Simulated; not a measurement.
# Quasiparticle gap of SnC (honeycomb monolayer)

Aim: the quasiparticle gap of SnC (honeycomb monolayer), starting from PBEsol.

Method: PBEsol, then G0W0 on it, plane waves, PAW.

## 1. Starting point

The cell holds 2 atoms: 1 Sn and 1 C. Cell: a = 3.556 Å, b = 3.556 Å, c = 23.200 Å, α = 90.0°, β = 90.0°, γ = 120.0°. Vacuum lies along c.

The structure was relaxed with PBEsol-D3(BJ). The runs that relaxed it are not among those shown. The Coulomb interaction is cut off across the vacuum.

## 2. Bands along the symmetry lines

Levels along a band path, at the cheap level, show where the edges lie and whether the meshes to come will hold them.

This step: DFT, PBEsol, plane waves, PAW; PAW set soft_1.

File input.yaml:

```yaml
crystal:
  lattice:
    - [3.5557480659, 0.0, 0.0]
    - [-1.7778740329, 3.0793681545, 0.0]
    - [0.0, 0.0, 23.2]
  atoms:
    - { symbol: Sn, position: [0.3333333333, 0.6666666667, 0.5] }
    - { symbol: C, position: [0.6666666667, 0.3333333333, 0.5] }
  periodic: [true, true, false]
kpoints:
  mp_grid: { grid: [6, 6, 1] }
  band_path:
    path:
      - [0, 0, 0]
      - [0.5, 0, 0]
      - [0.3333333333333, 0.3333333333333, 0]
      - [0, 0, 0]
    npoints: 10
hamiltonian:
  xc: pbesol
  pseudopotentials: { kind: paw, paw: { folder: soft_1 }, xc_functional: pbe }
scf:
  occupations: { method: fermi_dirac, width: 0.02 }
  n_extra_bands: 4
output:
  eigenvalues: true
  write_density: true
  write_potential: true
  elf: true
  volumetric_format: npy
```

Launch:

```bash
> dft run input.yaml --threads 8 --pin off --max-ram 17510MiB --backend cpu --events-out ev --progress --plain --runs-dir out
```

Numbers of over 12 decimals in the logs are rounded to 6 here.

The log of the run:

```text
scf.n_extra_bands = 4 over 9 filled bands (N_el = 18.0): the run solves 13 bands
Engine: dft, x86_64-unknown-linux-gnu
Pseudopotentials: kind: paw
Pseudopotential: Sn, paw, valence charge 14, recommended cutoff 420 eV (normal), soft_1/Sn.paw
Pseudopotential: C, paw, valence charge 4, recommended cutoff 420 eV (normal), soft_1/C.paw
Functional definition: PBEsol
  exchange = pbesol_x
  correlation = pbesol_c
Crystal: 2 atoms, lattice volume = 254.027 Å³
Basis set: ecut = 420 eV, 4907 PW (Γ)
Bands: 13, of which v1, the nominal top of the filled ones, is band 9 counted from 1 (8 counted from 0)
Symmetry: 12 space group operations
Space group: P-6m2 (ITA 187), of the structure as read, at distance tolerance 6.3e-5 Å
k-points: 7 of 36 (time reversal used)
Non-local potential: Sn, projectors of the file, l = 0: 2, l = 1: 2, l = 2: 2, l = 3: 1
Non-local potential: C, projectors of the file, l = 0: 2, l = 1: 2, l = 2: 1
PAW form: soft (Blöchl's): semilocal exchange-correlation on the pseudo side does not see the compensation charge
PAW frozen core: Sn, regenerated for the run's functional, and the local potential with it (the file was generated under x = pbe(κ = 0.804, μ = 0.219515), c = pbe(β = 0.066725))
PAW frozen core: C, regenerated for the run's functional, and the local potential with it (the file was generated under x = pbe(κ = 0.804, μ = 0.219515), c = pbe(β = 0.066725))
PAW one-centre angular grid: Sn, 590 points (default); XC on 64 Gauss nodes
PAW one-centre angular grid: C, 110 points (default); XC on 64 Gauss nodes
Initial density: superposition of atomic densities (neutral atoms: chi_scale 0, normalization atom)
Initial wavefunctions: pseudopotential atomic-orbital guess
Functional: x = pbesol(κ = 0.804, μ = 0.123457), c = pbesol(β = 0.046)
SCF iter   1: F=—  HF=-6196.218513 eV  |F-HF|=—  |Δ(HF+E_count)|=         —  Δρ=4.52e-2  dr2=9.25e0  ethr=3.10e-3  ⟨swp⟩=11.9  Hψ=878  notcnv=0
preconditioner: auto → none  [insulator: Δε(μ)=2.291 eV  Ē_g=18.774 eV  σ=0.020 eV  W_gap=1.00  n_scr=12 (ndim 8)  ℏωp=9.9 eV  f_vac=0.771  D(μ)=0.00/eV (n_scr^D=0)  ε∞_Penn≈1.3]
SCF iter   2: F=—  HF=-6194.739249 eV  |F-HF|=—  |Δ(HF+E_count)|=    1.48e0  Δρ=3.39e-2  dr2=3.74e0  ethr=3.10e-3  ⟨swp⟩=5.1  Hψ=347  notcnv=0
SCF iter   3: F=—  HF=-6193.800939 eV  |F-HF|=—  |Δ(HF+E_count)|=   9.38e-1  Δρ=6.50e-3  dr2=7.24e-2  ethr=3.10e-3  ⟨swp⟩=4.1  Hψ=271  notcnv=0
SCF iter   4: F=—  HF=-6193.793601 eV  |F-HF|=—  |Δ(HF+E_count)|=   7.34e-3  Δρ=2.38e-3  dr2=1.33e-2  ethr=4.02e-4  ⟨swp⟩=4.1  Hψ=209  notcnv=0
SCF iter   5: F=—  HF=-6193.789141 eV  |F-HF|=—  |Δ(HF+E_count)|=   4.46e-3  Δρ=7.93e-4  dr2=1.53e-3  ethr=7.39e-5  ⟨swp⟩=3.6  Hψ=200  notcnv=0
SCF iter   6: F=—  HF=-6193.788812 eV  |F-HF|=—  |Δ(HF+E_count)|=   3.29e-4  Δρ=1.17e-4  dr2=2.44e-5  ethr=8.49e-6  ⟨swp⟩=3.1  Hψ=202  notcnv=0
SCF iter   7: F=—  HF=-6193.788804 eV  |F-HF|=—  |Δ(HF+E_count)|=   8.08e-6  Δρ=5.01e-5  dr2=5.31e-6  ethr=1.36e-7  ⟨swp⟩=3.4  Hψ=221  notcnv=0
SCF iter   8: F=—  HF=-6193.788802 eV  |F-HF|=—  |Δ(HF+E_count)|=   2.03e-6  Δρ=1.57e-5  dr2=5.30e-7  ethr=2.95e-8  ⟨swp⟩=2.9  Hψ=180  notcnv=0
SCF iter   9: F=-6193.788802 eV  HF=-6193.788802 eV  |F-HF|=1.88e-8  |Δ(HF+E_count)|=   2.07e-7  Δρ=4.05e-6  dr2=3.09e-8  ethr=5.56e-10  ⟨swp⟩=6.7  Hψ=494  notcnv=0
SCF 1 converged in 9 iterations: F = -6193.788802 eV  dr2 = 3.09e-8
  greatest PAW one-centre occupation: 0.992 electrons in one spin orbital (limit 2), on the Sn atom at site 0 (counted from 0), in its partial waves of l = 2
NSCF: frozen V_eff on 31 k-points
WARN: The output density's exchange-correlation potential varies sharply where the density is thin. Do not read a vacuum level from v_tot or v_xc, or from such a field of the output density. On a cell that repeats whose density bears no net charge and no dipole along the vacuum's axis use v_es (v_loc + v_h of the components); under efield.dipole_correction with no amplitude use v_es + v_field, which holds any externa [...]
SCF converged after 9 iterations
Free energy (F): -6193.788802 eV
Harris-Foulkes:  -6193.788802 eV  (|F-HF|=1.88e-8)
Internal energy: -6193.788802 eV  (E = F + TS)
E sigma→0 (E₀):  -6193.788802 eV
Fermi energy:    -4.027098 eV
--- Per-component energies (eV) ---
  E_band       = -333.490880
  E_kinetic    = 252.455586
  E_local      = -15032.639655  (includes V_loc(G=0)·N_el)
  E_nonlocal   = 170.999726
  E_hartree    = 7372.354830
  E_xc         = -169.468048
  E_vxc        = -135.722521  (∫ρ·V_xc dr)
  E_paw        = -4393.308117  (= ΣΔE_a)
  E_vpaw       = -333.293403  (= ΣTr[D̂ρ^β])
  E_aug_tail   = 0.000322  (compensation charges beyond the density's cutoff)
  E_ewald      = 5605.510614
  E_core_change = 0.305940  (= ΣΔE_core)
  E_smearing   = -0.000000  (= −TS)
  E_closure    = -0.000000  (closes the sum)
  Σ components = -6193.788802   (vs F -6193.788802, Δ=0.00e0)
--- Band table (eV; the first three rows and the last of 7) ---
  k-point 0: bands = [... 5 lower, -17.0771, -7.6958, -5.2198, -5.2198, -3.4537, -0.5281 (-0.5325°), -0.5072, 0.6082]
  k-point 1: bands = [... 5 lower, -16.7155, -7.3638, -7.2827, -5.8387, -2.2308, -0.3495 (-0.3505°), -0.0228, 0.8018]
  k-point 2: bands = [... 5 lower, -15.6725, -10.2559, -6.8076, -6.1621, -1.6973, -1.1998, 0.6754, 1.6387]
  k-point 6: bands = [... 5 lower, -14.1019, -11.8351, -9.3818, -4.6144, -2.5402, 0.7164, 1.7690, 2.7285]
  ° read free of the cell's end (the report's vacuum.weakly_bound_levels)
```

Run time: 1.1 s. Hardware: 8 threads of AMD EPYC 7B13 (Zen 3), shared host; peak memory 0.54 GiB.

Numbers from this step:

| Quantity | Value |
| --- | --- |
| filled bands | 9 |
| gap | 1.161 eV |
| valence top at | K |
| conduction bottom at | Γ |
| least direct gap | 1.766 eV |
| cell height | 23.2 Å |
| thickness between outer atoms | 0 Å |
| ionisation potential (top face) | 4.614 eV |
| electron affinity (top face) | 3.454 eV |

The gap is indirect, with the least direct gap 0.61 eV higher.

Electronic bands along the path, in eV, zero at the top of the highest nominally filled band:

| point | band 6 | band 7 | band 8 | band 9 | band 10 | band 11 | band 12 | band 13 |
| --- | --- | --- | --- | --- | --- | --- | --- | --- |
| Γ | -12.46 | -3.08 | -0.61 | -0.61 | 1.16 | 4.09 | 4.11 | 5.22 |
| halfway | -11.66 | -4.23 | -2.18 | -1.74 | 2.81 | 4.07 | 4.88 | 5.68 |
| M | -10.04 | -7.35 | -2.60 | -0.57 | 2.24 | 2.84 | 6.52 | 7.45 |
| halfway | -9.83 | -7.24 | -3.78 | -0.35 | 2.22 | 4.24 | 6.69 | 7.00 |
| K | -9.49 | -7.22 | -4.77 | 0.00 | 2.07 | 5.33 | 6.38 | 7.34 |
| halfway | -11.39 | -4.66 | -2.53 | -1.89 | 3.52 | 3.87 | 5.43 | 5.92 |
| Γ | -12.46 | -3.08 | -0.61 | -0.61 | 1.16 | 4.09 | 4.11 | 5.22 |

The electronic bands as a text plot (rows in eV, shown from -8.0 to 5.2 only):

```
    4.9 |+      ++++++               +++   ++++       +++++     +
    4.4 | ++++++++                 ++          +++    ++++++++++
    3.8 |+        ++++            +               ++++          +
    3.3 |             ++       +++                ++++
    2.7 |       +++++++++++++++              +++++    +++++
    2.2 |     ++          +++++++++++++++++++              ++
    1.6 | ++++                                               +++
    1.1 |+                                                      +
    0.5 |
    0.0 |                           *********
   -0.6 |***              **********         **              ****
   -1.1 | ******        **                     ***       *******
   -1.7 |   **  ********                          *******  **
   -2.2 |     **  ********                            ***
   -2.8 |   ******        ******                    **   *******
   -3.3 |***    **              ***               **            *
   -3.9 |                          **          ***    ***
   -4.4 |         **                 ***   ****     **
   -5.0 |           **                  ***
   -5.5 |                                         **
   -6.1 |             **                       ***
   -6.6 |               **                   **
   -7.2 |                 *******************
   -7.7 |
         Γ                   M           K                      Γ
```

Valence density in the ca plane at fractional y = 0.333, with atoms of C within 0.2 Å of it. It is the smooth field of the valence electrons, not physical close to the nuclei.

Ten steps, logarithmic in the rise over the least value, from '0' (0.0 e/Å³) to '9' (1.6 e/Å³), each cell a mean:
```
00000000000000000124678764310000000000000000
00000000000000000135799975310000000000000000
00000000000000000135899985320000000000000000
00000000000000000135799985320000000000000000
00000000000000000135688875310000000000000000
00000000000000000124567754210000000000000000
00000000000000000124566654210000000000000000
00000000000000000123566654210000000000000000
00000000000000000124567654210000000000000000
```
Columns run along c (16.0 Å, from fractional 0.16 to 0.84 of the cell), rows up along a (3.6 Å). Atoms in or near the plane, at fractional coordinates: C at (0.50, 0.67).

Electrostatic potential energy in the ca plane at fractional y = 0.333, with atoms of C within 0.2 Å of it. With pseudopotentials it is smooth inside the atoms' cores, unlike the true potential.

Ten even steps from '0' (-15 eV) to '9' (0 eV), each cell a mean:
```
99999999999999999999753579999999999999999999
99999999999999999999500059999999999999999999
99999999999999999999300029999999999999999999
99999999999999999999400039999999999999999999
99999999999999999999721279999999999999999999
99999999999999999998754578999999999999999999
99999999999999999987520257899999999999999999
99999999999999999987510147899999999999999999
99999999999999999998642468999999999999999999
```
Columns run along c (16.0 Å, from fractional 0.16 to 0.84 of the cell; values clipped at the 3rd and 97th percentile), rows up along a (3.6 Å). Atoms in or near the plane, at fractional coordinates: C at (0.50, 0.67).

(Part 1 of 2 ends here.)

[Paths, hosts, dates, memory and timing lines, banners, echoed tables and standing remarks are left out of the program output.]

[Logs are printed without paths, hosts, clocks, repeated set-up lines and the standing remarks that a program may print on its own settings, such as how far it seeks lower states.]

[Runs of the session that timed out or met a known fault of the program may be left out.]

[Cells called generated may have been cut or substituted from an entry of the Crystallography Open Database or the Materials Project.]

[Hosts, paths, dates, database ids (printed as entryN), source tags and the programs' standing remarks are cut or masked in the printed files.]
